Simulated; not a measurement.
## What other settings do to the phonons of NaGeF3 (model cell, started as cubic perovskite with Ge in the octahedra)

Aim: a phonon run on NaGeF3 (model cell, started as cubic perovskite with Ge in the octahedra) at the usual settings, then tests of other inputs against it.

Calculated with an electronic-structure code; DFT PBEsol, scalar-relativistic, plane waves, PAW; PAW set soft_1.

The structure was built from a prototype and need not be the compound's stable phase.

## 1. Starting point

The structure is cubic, space group Pm-3m (No. 221). The conventional cell has a = 4.341 Å, b = 4.341 Å, c = 4.341 Å, α = 90.00°, β = 90.00°, γ = 90.00°. Nearest to Na lie 12 F at 3.07 Å. Nearest to Ge lie 6 F at 2.17 Å. F has 2 Ge at 2.17 Å nearest. Farther neighbours and most contacts between anions are not listed.

## 2. Linear response at the zone centre

The cell comes from relaxations at this level that are not shown. The zone centre comes first: it holds the modes that light can see, as far as symmetry allows. The response to a homogeneous field gives the Born charges and the dielectric tensor.

input.yaml reads:

```yaml
crystal:
  lattice:
    - [4.3407137908, 0.0, 0.0]
    - [0.0, 4.3407137908, 0.0]
    - [0.0, 0.0, 4.3407137908]
  atoms:
    - { symbol: Na, position: [0.0, 0.0, 0.0] }
    - { symbol: Ge, position: [0.5, 0.5, 0.5] }
    - { symbol: F, position: [0.5, 0.5, 0.0] }
    - { symbol: F, position: [0.5, 0.0, 0.5] }
    - { symbol: F, position: [0.0, 0.5, 0.5] }
kpoints:
  mp_grid: { grid: [12, 12, 12] }
hamiltonian:
  xc: pbesol
  pseudopotentials: { kind: paw, paw: { folder: soft_1 }, xc_functional: pbe }
scf:
  occupations: { method: fixed }
output:
  eigenvalues: true
phonons:
  method: dfpt
  dielectric: true
  rigid_motions: translations
```

Run with:

```console
$ dft run input.yaml --threads 8 --pin off --max-ram 16384MiB --backend cpu --events-out ev --progress --plain --runs-dir out
```

Numbers of over 12 decimals in the logs are rounded to 6 here.

Log:

```text
Engine: dft, aarch64-unknown-linux-gnu
Pseudopotentials: kind: paw
Pseudopotential: Na, paw, valence charge 9, recommended cutoff 420 eV (normal), soft_1/Na.paw
Pseudopotential: Ge, paw, valence charge 14, recommended cutoff 420 eV (normal), soft_1/Ge.paw
Pseudopotential: F, paw, valence charge 7, recommended cutoff 420 eV (normal), soft_1/F.paw
Functional definition: PBEsol
  exchange = pbesol_x
  correlation = pbesol_c
Crystal: 5 atoms, lattice volume = 81.787 Å³
Basis set: ecut = 420 eV, 1575 PW (Γ), exchange–correlation on 60×60×60 points (8 copies of the dense FFT grid, shifted against one another)
Bands: 27, of which v1, the nominal top of the filled ones, is band 22 counted from 1 (21 counted from 0)
Symmetry: 48 space group operations
k-points: 518 of 1728 (irreducible under 2 space group operations, time reversal used)
Non-local potential: Na, projectors of the file, l = 0: 3, l = 1: 2, l = 2: 1
Non-local potential: Ge, projectors of the file, l = 0: 2, l = 1: 2, l = 2: 3, l = 3: 1
Non-local potential: F, projectors of the file, l = 0: 2, l = 1: 2, l = 2: 1
PAW form: soft (Blöchl's): semilocal exchange-correlation on the pseudo side does not see the compensation charge
PAW frozen core: Na, regenerated for the run's functional, and the local potential with it (the file was generated under x = pbe(κ = 0.804, μ = 0.219515), c = pbe(β = 0.066725))
PAW frozen core: Ge, regenerated for the run's functional, and the local potential with it (the file was generated under x = pbe(κ = 0.804, μ = 0.219515), c = pbe(β = 0.066725))
PAW frozen core: F, regenerated for the run's functional, and the local potential with it (the file was generated under x = pbe(κ = 0.804, μ = 0.219515), c = pbe(β = 0.066725))
PAW one-centre angular grid: Na, 110 points (default); XC on 64 Gauss nodes
PAW one-centre angular grid: Ge, 590 points (default); XC on 64 Gauss nodes
PAW one-centre angular grid: F, 110 points (default); XC on 64 Gauss nodes
Initial density: superposition of atomic densities (chi_scale 0.1, normalization cell, long waves kept (reshape's long-wave potential 0.03 eV rms))
Initial wavefunctions: pseudopotential atomic-orbital guess
Functional: x = pbesol(κ = 0.804, μ = 0.123457), c = pbesol(β = 0.046)
SCF iter   1: F=—  HF=-8137.935807 eV  |F-HF|=—  |Δ(HF+E_count)|=         —  Δρ=1.54e-1  dr2=1.50e1  ethr=3.10e-3  ⟨swp⟩=4.3  Hψ=48362  notcnv=0  defer=1340
preconditioner: auto → Resta (q_TF=auto, 2.460 Å⁻¹)  ε∞=5.7  [insulator: Δε(μ)=0.000 eV  Ē_g=8.448 eV  n_scr=18 (ndim 8)  ℏωp=18.4 eV  f_vac=0.067  ε∞_Penn≈5.7]
SCF iter   2: F=—  HF=-8133.696558 eV  |F-HF|=—  |Δ(HF+E_count)|=    4.24e0  Δρ=5.63e-2  dr2=1.78e0  ethr=3.10e-3  ⟨swp⟩=3.0  Hψ=32759  notcnv=0  defer=1448
SCF iter   3: F=—  HF=-8133.202882 eV  |F-HF|=—  |Δ(HF+E_count)|=   4.94e-1  Δρ=2.31e-2  dr2=5.41e-1  ethr=3.10e-3  ⟨swp⟩=2.6  Hψ=28032  notcnv=0  defer=1013
SCF iter   4: F=—  HF=-8133.022442 eV  |F-HF|=—  |Δ(HF+E_count)|=   1.80e-1  Δρ=7.77e-3  dr2=7.79e-2  ethr=1.23e-3  ⟨swp⟩=3.1  Hψ=23928  notcnv=0  defer=1515
SCF iter   5: F=—  HF=-8132.999231 eV  |F-HF|=—  |Δ(HF+E_count)|=   2.32e-2  Δρ=2.27e-3  dr2=4.85e-3  ethr=1.77e-4  ⟨swp⟩=2.9  Hψ=26150  notcnv=0  defer=1539
SCF iter   6: F=—  HF=-8133.000022 eV  |F-HF|=—  |Δ(HF+E_count)|=   7.91e-4  Δρ=8.16e-4  dr2=4.76e-4  ethr=1.10e-5  ⟨swp⟩=2.9  Hψ=25365  notcnv=0  defer=1543
SCF iter   7: F=—  HF=-8133.000125 eV  |F-HF|=—  |Δ(HF+E_count)|=   1.03e-4  Δρ=2.40e-4  dr2=4.66e-5  ethr=1.08e-6  ⟨swp⟩=2.0  Hψ=24770  notcnv=0  defer=1543
SCF iter   8: F=—  HF=-8133.000178 eV  |F-HF|=—  |Δ(HF+E_count)|=   5.25e-5  Δρ=7.63e-5  dr2=4.23e-6  ethr=1.06e-7  ⟨swp⟩=2.0  Hψ=25271  notcnv=0  defer=1345
SCF iter   9: F=—  HF=-8133.000185 eV  |F-HF|=—  |Δ(HF+E_count)|=   7.44e-6  Δρ=1.79e-5  dr2=2.95e-7  ethr=9.62e-9  ⟨swp⟩=2.0  Hψ=23423  notcnv=0  defer=642
SCF iter  10: F=—  HF=-8133.000186 eV  |F-HF|=—  |Δ(HF+E_count)|=   7.36e-7  Δρ=2.87e-6  dr2=7.97e-9  ethr=6.71e-10  ⟨swp⟩=2.9  Hψ=24403  notcnv=0  defer=651
SCF iter  11: F=—  HF=-8133.000186 eV  |F-HF|=—  |Δ(HF+E_count)|=   1.29e-8  Δρ=7.08e-7  dr2=7.14e-10  ethr=1.81e-11  ⟨swp⟩=2.0  Hψ=23889  notcnv=0  defer=652
SCF iter  12: F=—  HF=-8133.000186 eV  |F-HF|=—  |Δ(HF+E_count)|=  8.19e-12  Δρ=4.67e-7  dr2=1.38e-10  ethr=1.00e-12  ⟨swp⟩=14.1  Hψ=83812  notcnv=0
SCF iter  13: F=-8133.000186 eV  HF=-8133.000186 eV  |F-HF|=1.18e-11  |Δ(HF+E_count)|=  7.28e-11  Δρ=1.21e-7  dr2=1.04e-11  ethr=1.00e-12  ⟨swp⟩=6.0  Hψ=60295  notcnv=0
SCF 1 converged in 13 iterations: F = -8133.000186 eV  dr2 = 1.04e-11
  greatest PAW one-centre occupation: 0.999 electrons in one spin orbital (limit 2), on the Na atom at site 0 (counted from 0), in its partial waves of l = 0
DFPT response loops at Γ: preconditioner auto → none (the input reference at scf.mixing.eps_inf says where Resta's filter doesn't serve); β = 0.50; Broyden in place of MSR1
── the response to a field inside a basis, on 12×12×12 k-points: an SCF that follows is theirs, and a resumed run solves both again ──
Bands: 23, of which v1, the nominal top of the filled ones, is band 22 counted from 1 (21 counted from 0)
k-points: 56 of 1728
Initial density: handed on by an earlier stage of this run
Initial wavefunctions: pseudopotential atomic-orbital guess (no wavefunctions were taken with the density)
Eigensolver: Dense (56 Hₖ)
SCF iter   1: F=—  HF=-8132.991007 eV  |F-HF|=—  |Δ(HF+E_count)|=         —  Δρ=3.13e-4  dr2=1.68e-5  ethr=1.00e-1
preconditioner: auto → Resta (q_TF=auto, 2.460 Å⁻¹)  ε∞=3.1  [insulator: Δε(μ)=1.527 eV  Ē_g=18.197 eV  n_scr=18 (ndim 8)  ℏωp=26.6 eV  f_vac=0.254  ε∞_Penn≈3.1]
SCF iter   2: F=—  HF=-8132.991004 eV  |F-HF|=—  |Δ(HF+E_count)|=   3.04e-6  Δρ=1.14e-4  dr2=5.76e-6  ethr=3.81e-8
SCF iter   3: F=—  HF=-8132.991004 eV  |F-HF|=—  |Δ(HF+E_count)|=   2.41e-7  Δρ=6.18e-5  dr2=7.60e-7  ethr=1.31e-8
SCF iter   4: F=-8132.991004 eV  HF=-8132.991004 eV  |F-HF|=4.26e-9  |Δ(HF+E_count)|=   4.15e-8  Δρ=2.88e-6  dr2=6.75e-9  ethr=1.73e-9
SCF 1 converged in 4 iterations: F = -8132.991004 eV  dr2 = 6.75e-9
DFPT response loops at Γ: mixed as the last ones told, above
SCF converged after 13 iterations
Free energy (F): -8133.000186 eV
Harris-Foulkes:  -8133.000186 eV  (|F-HF|=1.18e-11)
Internal energy: -8133.000186 eV  (E = F + TS)
E sigma→0 (E₀):  -8133.000186 eV
Fermi energy:    5.382689 eV
--- Per-component energies (eV) ---
  E_band       = -550.776898
  E_kinetic    = 794.295867
  E_local      = -5761.072419  (includes V_loc(G=0)·N_el)
  E_nonlocal   = 751.830851
  E_hartree    = 2329.113651
  E_xc         = -336.157965
  E_vxc        = -406.720585  (∫ρ·V_xc dr)
  E_paw        = -2838.650722  (= ΣΔE_a)
  E_vpaw       = -587.340239  (= ΣTr[D̂ρ^β])
  E_aug_tail   = 0.002179  (compensation charges beyond the density's cutoff)
  E_ewald      = -3073.461587
  E_core_change = 1.099960  (= ΣΔE_core)
  E_smearing   = -0.000000  (= −TS)
  E_closure    = 0.000000  (closes the sum)
  Σ components = -8133.000186   (vs F -8133.000186, Δ=0.00e0)
--- Band table (eV; the first three rows and the last of 518) ---
  k-point 0: bands = [... 18 lower, -0.1877, -0.1804, -0.1804, -0.1804, 6.6862, 10.8569, 10.8569, 10.8569, ... 1 higher]
  k-point 1: bands = [... 18 lower, -0.1881, -0.1832, -0.1832, -0.0331, 6.7476, 10.6239, 10.8443, 10.8443, ... 1 higher]
  k-point 2: bands = [... 18 lower, -0.2087, -0.1828, -0.1828, 0.4220, 6.9141, 10.1209, 10.8094, 10.8094, ... 1 higher]
  k-point 517: bands = [... 18 lower, 0.2439, 0.2439, 0.2439, 5.3827, 7.1702, 7.1702, 7.1702, 9.2882, ... 1 higher]
--- Phonons (Γ-DFPT): 4 representative perturbations + reference, on 518 of 1728 k-points (Σ response iterations 14) ---
  k mesh reduced under 2 symmetry operations, with k and −k counted as one. Each operation leaves every solved perturbation unchanged. A smaller set is not considered because the run solves the response to a homogeneous field
  ASR residual: 2.862e-4 → 0.000e0 eV/Å²; symmetrization residual: 4.509e-6 eV/Å²
  ASR residual per site (eV/Å²): 2.86e-4 4.23e-5 4.57e-5 4.57e-5 4.57e-5
  Γ frequencies (cm⁻¹): -237.60 -237.60 -237.60 -112.74 -112.74 -112.74 -56.76 -56.76 -56.76 0.00 0.00 0.00 144.86 144.86 144.86
  ε∞ (high-frequency dielectric tensor):
        3.662145    -0.000000    -0.000000
       -0.000000     3.662145     0.000000
       -0.000000     0.000000     3.662145
  softest optical mode at Γ: -237.60 cm⁻¹; the repairs (sum rule, projections) moved no ω² at Γ by more than (2.09 cm⁻¹)²
  Born effective charges Z* (e; rows j = field, columns β = displacement):
    site 0:
         1.22032    0.00000   -0.00000
        -0.00000    1.22032    0.00000
         0.00000    0.00000    1.22032
    site 1:
         3.67703   -0.00000    0.00000
        -0.00000    3.67703    0.00000
         0.00000    0.00000    3.67703
    site 2:
        -0.41609   -0.00000   -0.00000
         0.00000   -0.41609    0.00000
         0.00000    0.00000   -4.06516
    site 3:
        -0.41609    0.00000   -0.00000
        -0.00000   -4.06516    0.00000
         0.00000    0.00000   -0.41609
    site 4:
        -4.06516    0.00000   -0.00000
        -0.00000   -0.41609    0.00000
        -0.00000    0.00000   -0.41609
  Z* charge neutrality: 1.338e-3 e pre-enforcement
  solved inside a basis spanned on kpoints, on 12×12×12 k-points, its susceptibility summed on 16×16×16: ε∞ is read to err by 9.4e-3, Z* by 2.1e-2 e (field_mesh: kpoints solves on kpoints); Z* is corrected for what the basis lacks
  optical modes at Γ without the LO–TO term, one row a degenerate level:
      ω (cm⁻¹)  modes    IR ((D/Å)²/amu)
       -237.60      3            52.1751
       -112.74      3            18.9379
        -56.76      3             0.0000
        144.86      3             7.7196
  optical modes at Γ + LO–TO along q̂ = [1.0000, 0.0000, 0.0000]:
      ω (cm⁻¹)  modes    IR ((D/Å)²/amu)
       -237.60      2            34.7834
       -167.01      1             0.3961
       -112.74      2            12.6253
        -56.76      3             0.0000
        116.57      1             0.3303
        144.86      2             5.1464
        391.46      1            25.5511
  optical modes at Γ + LO–TO along q̂ = [0.0000, 1.0000, 0.0000]:
      ω (cm⁻¹)  modes    IR ((D/Å)²/amu)
       -237.60      2            34.7834
       -167.01      1             0.3961
       -112.74      2            12.6253
        -56.76      3             0.0000
        116.57      1             0.3303
        144.86      2             5.1464
        391.46      1            25.5511
  optical modes at Γ + LO–TO along q̂ = [0.0000, 0.0000, 1.0000]:
      ω (cm⁻¹)  modes    IR ((D/Å)²/amu)
       -237.60      2            34.7834
       -167.01      1             0.3961
       -112.74      2            12.6253
        -56.76      3             0.0000
        116.57      1             0.3303
        144.86      2             5.1464
        391.46      1            25.5511
```

It took 1.9 min on 8 threads of Arm Neoverse V1, shared host; peak memory 4.3 GiB; 14 min of CPU time.

Numbers from this step:

```yaml
gap_on_the_k_mesh: 1.303 eV
volume_per_atom: 16.36 Å³
sum_rule_residual_before_enforcement: 2.86e-4 eV/Å²
miss_of_the_charge_sum_rule: 0.001338 e
estimated_error_of_the_dielectric_tensor: 0.009423
estimated_error_of_the_born_charges: 0.02052 e
point_group: m-3m
highest_optical_mode_at_the_zone_centre_no_lo_to_term: 144.9 cm⁻¹
lowest_optical_zone_centre_mode: -237.6 cm⁻¹
mean_high_frequency_dielectric_constant: 3.662
largest_born_charge_third_of_the_trace: 3.677 e
top_of_the_zone_centre_spectrum_with_the_field: 391.5 cm⁻¹
```

Without the LO-TO term. Patterns of degenerate modes are one choice out of their space. The modes at Γ (shares of kinetic energy by element, %) (negative means imaginary):

```csv
mode,frequency (cm⁻¹),symmetry,Na %,Ge %,F %
1,-237.6,T1u,0,5,95
2,-237.6,T1u,0,5,95
3,-237.6,T1u,0,5,95
4,-112.7,T1u,69,0,31
5,-112.7,T1u,69,0,31
6,-112.7,T1u,69,0,31
7,-56.8,T2u,0,0,100
8,-56.8,T2u,0,0,100
9,-56.8,T2u,0,0,100
10,0.0,acoustic,15,48,37
11,0.0,acoustic,15,48,37
12,0.0,acoustic,15,48,37
13,144.9,T1u,15,47,37
14,144.9,T1u,15,47,37
15,144.9,T1u,15,47,37
```

Displacements in mode 2 (-237.6 cm⁻¹), the largest set to 1:
```
Na1  0.06  0.00  0.00
Ge2 -0.13  0.00  0.00
F3  -0.29  0.00  0.00
F4  -0.29  0.00  0.00
F5   1.00  0.00  0.00
```

Displacements in mode 13 (144.9 cm⁻¹), the largest set to 1:
```
Na1 -0.82  0.00  0.03
Ge2  0.82  0.00 -0.03
F3  -1.00  0.00  0.00
F4  -1.00  0.00  0.03
F5  -0.13  0.00  0.03
```

Before it was imposed, the acoustic sum rule was missed by 2.9e-4 eV/Å² and the charge sum rule by 0.0013 e. Small misses are needed for a sound result but don't prove that mesh and cutoff are converged. The lowest optical mode is imaginary, 237.6i cm⁻¹, so the energy falls along it.

## 3. Response at finite wavevector

Stability and thermal properties need the whole zone. Linear response on a 2×2×2 q mesh gives force constants as far as a supercell of that size would, and the tensors from the zone-centre run are typed in so that the long-range dipole term is interpolated apart.

input.yaml, the sections that differ from step 2:

```yaml
phonons:
  method: dfpt
  qmesh: [2, 2, 2]
  temperatures: { t_max: 1000, t_step: 50 }
  qpath:
    path:
      - [[0.0, 0.0, 0.0], [0.0, 0.5, 0.0], [0.5, 0.5, 0.0], [0.0, 0.0, 0.0], [0.5, 0.5, 0.5], [0.0, 0.5, 0.0]]
      - [[0.5, 0.5, 0.5], [0.5, 0.5, 0.0]]
    npoints: 10
  non_analytic_term:
    high_frequency_dielectric_tensor: [[3.6621, 0.0, 0.0], [0.0, 3.6621, 0.0], [0.0, 0.0, 3.6621]]
    born_effective_charges:
      - { species: Na, tensor: [[1.2203, 0.0, 0.0], [0.0, 1.2203, 0.0], [0.0, 0.0, 1.2203]] }
      - { species: Ge, tensor: [[3.677, 0.0, 0.0], [0.0, 3.677, 0.0], [0.0, 0.0, 3.677]] }
      - { species: F, tensor: [[-0.4161, 0.0, 0.0], [0.0, -0.4161, 0.0], [0.0, 0.0, -4.0652]] }
      - { species: F, tensor: [[-0.4161, 0.0, 0.0], [0.0, -4.0652, 0.0], [0.0, 0.0, -0.4161]] }
      - { species: F, tensor: [[-4.0652, 0.0, 0.0], [0.0, -0.4161, 0.0], [0.0, 0.0, -0.4161]] }
    source: "zone-centre run at this cell"
# crystal, kpoints, hamiltonian, scf, output: as in step 2
```

Log:

```text
[...]
Crystal: 5 atoms, lattice volume = 81.787 Å³
Basis set: ecut = 420 eV, 1575 PW (Γ), exchange–correlation on 60×60×60 points (8 copies of the dense FFT grid, shifted against one another)
Bands: 27, of which v1, the nominal top of the filled ones, is band 22 counted from 1 (21 counted from 0)
Symmetry: 48 space group operations
k-points: 84 of 1728
[...]
SCF iter   1: F=—  HF=-8137.935811 eV  |F-HF|=—  |Δ(HF+E_count)|=         —  Δρ=1.54e-1  dr2=1.50e1  ethr=3.10e-3  ⟨swp⟩=4.3  Hψ=7945  notcnv=0  defer=212
[...]
SCF iter  13: F=-8133.000186 eV  HF=-8133.000186 eV  |F-HF|=1.46e-11  |Δ(HF+E_count)|=  7.37e-11  Δρ=1.19e-7  dr2=9.99e-12  ethr=1.00e-12  ⟨swp⟩=11.6  Hψ=13933  notcnv=0
SCF 1 converged in 13 iterations: F = -8133.000186 eV  dr2 = 9.99e-12
[...]
NSCF: frozen V_eff on 84 k-points
[...]
DFPT response loops at q = (0, 0, 0) (fractional): preconditioner auto → none (the input reference at scf.mixing.eps_inf says where Resta's filter doesn't serve); β = 0.50; Broyden in place of MSR1
[...]
SCF converged after 13 iterations
Free energy (F): -8133.000186 eV
[...]
Internal energy: -8133.000186 eV  (E = F + TS)
E sigma→0 (E₀):  -8133.000186 eV
Fermi energy:    5.382689 eV
[...]
--- Band table (eV; the first three rows and the last of 84) ---
  k-point 0: bands = [... 18 lower, -0.1877, -0.1804, -0.1804, -0.1804, 6.6862, 10.8569, 10.8569, 10.8569, ... 1 higher]
  k-point 1: bands = [... 18 lower, -0.1881, -0.1832, -0.1832, -0.0331, 6.7476, 10.6239, 10.8443, 10.8443, ... 1 higher]
  k-point 2: bands = [... 18 lower, -0.2087, -0.1828, -0.1828, 0.4220, 6.9141, 10.1209, 10.8094, 10.8094, ... 1 higher]
  k-point 83: bands = [... 18 lower, 0.2439, 0.2439, 0.2439, 5.3827, 7.1702, 7.1702, 7.1702, 9.2882, ... 1 higher]
--- Phonons (Γ-DFPT): 4 representative perturbations + reference (Σ response iterations 13) ---
  ASR residual: 2.839e-4 → 0.000e0 eV/Å²; symmetrization residual: 4.914e-6 eV/Å²
  ASR residual per site (eV/Å²): 2.84e-4 4.51e-5 4.25e-5 4.25e-5 4.25e-5
[...]
--- Phonons (arbitrary-q DFPT): 4 irreducible q on the 2×2×2 mesh ---
  q = [0.0000, 0.0000, 0.0000] (star 1, of the zone-centre solve; hermiticity 3.04e-6, symmetrization 6.40e-12): -237.60 -237.60 -237.60 -112.74 -112.74 -112.74 -56.76 -56.76 -56.76 -0.00 0.00 0.00 144.86 144.86 144.86
  q = [0.0000, 0.0000, -0.5000] (star 3, 9 solved perturbations in 2646 linear systems a pass and spin channel, the states on 343 of 1728 k-point pairs; hermiticity 3.61e-7, symmetrization 4.49e-13): -225.92 -225.92 -108.13 -108.13 -54.23 -54.23 -53.80 13.73 80.21 80.21 98.02 112.56 112.56 255.03 395.17
[...]
sum rule: each row above includes the acoustic sum rule's correction from the zone centre's row sums; it moved no ω² by more than (1.83 cm⁻¹)²
  mesh force constants: q→R imaginary residual 1.05e-17; ASR residual 2.839e-4 → 0.000e0 eV/Å²; symmetrization residual 9.770e-15 eV/Å²
  interpolated dispersion: 63 rows × 15 modes
  density of states and harmonic sums: on the 14×14×14 q-mesh, interpolated from the force constants of a 2×2×2 supercell (with the dipole–dipole term of supplied tensors)
  largest difference from the sums on the solved wave vectors: F 2.44e-1 eV, S 2.72e-4 and C_V 7.25e-5 eV/K
  zero-point energy: 0.087990 eV/cell   skipped modes (ω ≤ 0): 847, of them read as no rigid motion or as one in doubt: 844 (7.078e0 modes/cell left out, lowest -237.60 cm⁻¹)   left out of the sums: 4.72e-1 of the cell's modes: C_V's classical limit lies that fraction below 3 k_B per atom; for a crystal, a wire or a layer, F and S can be off by more, and a phonons.interpolated_qmesh denser along its periods is the remedy for the sampling
```

Elapsed: 3.2 min, on 8 threads; peak memory 1.9 GiB.

This step gave:

| Item | Value |
| --- | --- |
| sum-rule residual before enforcement | 2.84e-4 eV/Å² |
| lowest frequency on the path | -237.6 cm⁻¹ |
| highest frequency on the path or at a solved wavevector | 418.4 cm⁻¹ |
| lowest mode on the q mesh (acoustic modes at Γ apart) | -237.6 cm⁻¹ |

Frequencies (cm⁻¹) solved at each irreducible wavevector; negative means imaginary. Frequencies by wavevector, by row:

```csv
q in reciprocal lattice units,star,mode 1,mode 2,mode 3,mode 4,mode 13,mode 14,mode 15
0 0 0,1,-237.6,-237.6,-237.6,-112.7,144.9,144.9,144.9
0 0 -0.5,3,-225.9,-225.9,-108.1,-108.1,112.6,255,395.2
0 -0.5 -0.5,3,-213.6,-123.1,-116,-116,245.7,297.6,408.5
-0.5 -0.5 -0.5,1,-123.7,-123.7,-123.7,-111.3,297.2,297.2,418.4
```

Symmetry leaves 4 wavevectors to solve. The lowest mode among them, the acoustic zeros apart, lies at Γ and is imaginary, 237.6i cm⁻¹, so the energy falls along it.

## 4. Test: Raman by displacements

The change under test: Raman by displacements. Against the base run the input also has its own field response in place of the typed tensors and a cap on SCF iterations.

This step: DFT PBEsol, scalar-relativistic, plane waves, PAW.

input.yaml, the sections that differ from step 3:

```yaml
scf:
  occupations: { method: fixed }
  max_iter: 90
phonons:
  method: fd
  dielectric: true
  rigid_motions: translations
  supercell: [1, 1, 1]
  raman: true
# crystal, kpoints, hamiltonian, output: as in step 3
```

Log:

```text
Error: invalid value for `phonons.raman`: set with method: fd — Raman tensors are formed of the response to a field inside a basis, which finite displacements do not solve; remove raman or use method: dfpt
```

Run time: 0.03 s. Hardware: 8 threads; peak memory 0.032 GiB.

The program refused the input before any cycle.

The program's message: “Error: invalid value for `phonons.raman`: set with method: fd — Raman tensors are formed of the response to a field inside a basis, which finite displacements do not solve; remove raman or use method: …”

The fault put into the input: Raman tensors asked of finite displacements.

(Part 1 of 2 ends here.)

[Logs are printed without paths, hosts, clocks, repeated set-up lines and the standing remarks that a program may print on its own settings, such as how far it seeks lower states.]

[Hosts, paths, dates, database ids (printed as entryN), source tags and the programs' standing remarks are cut or masked in the printed files.]
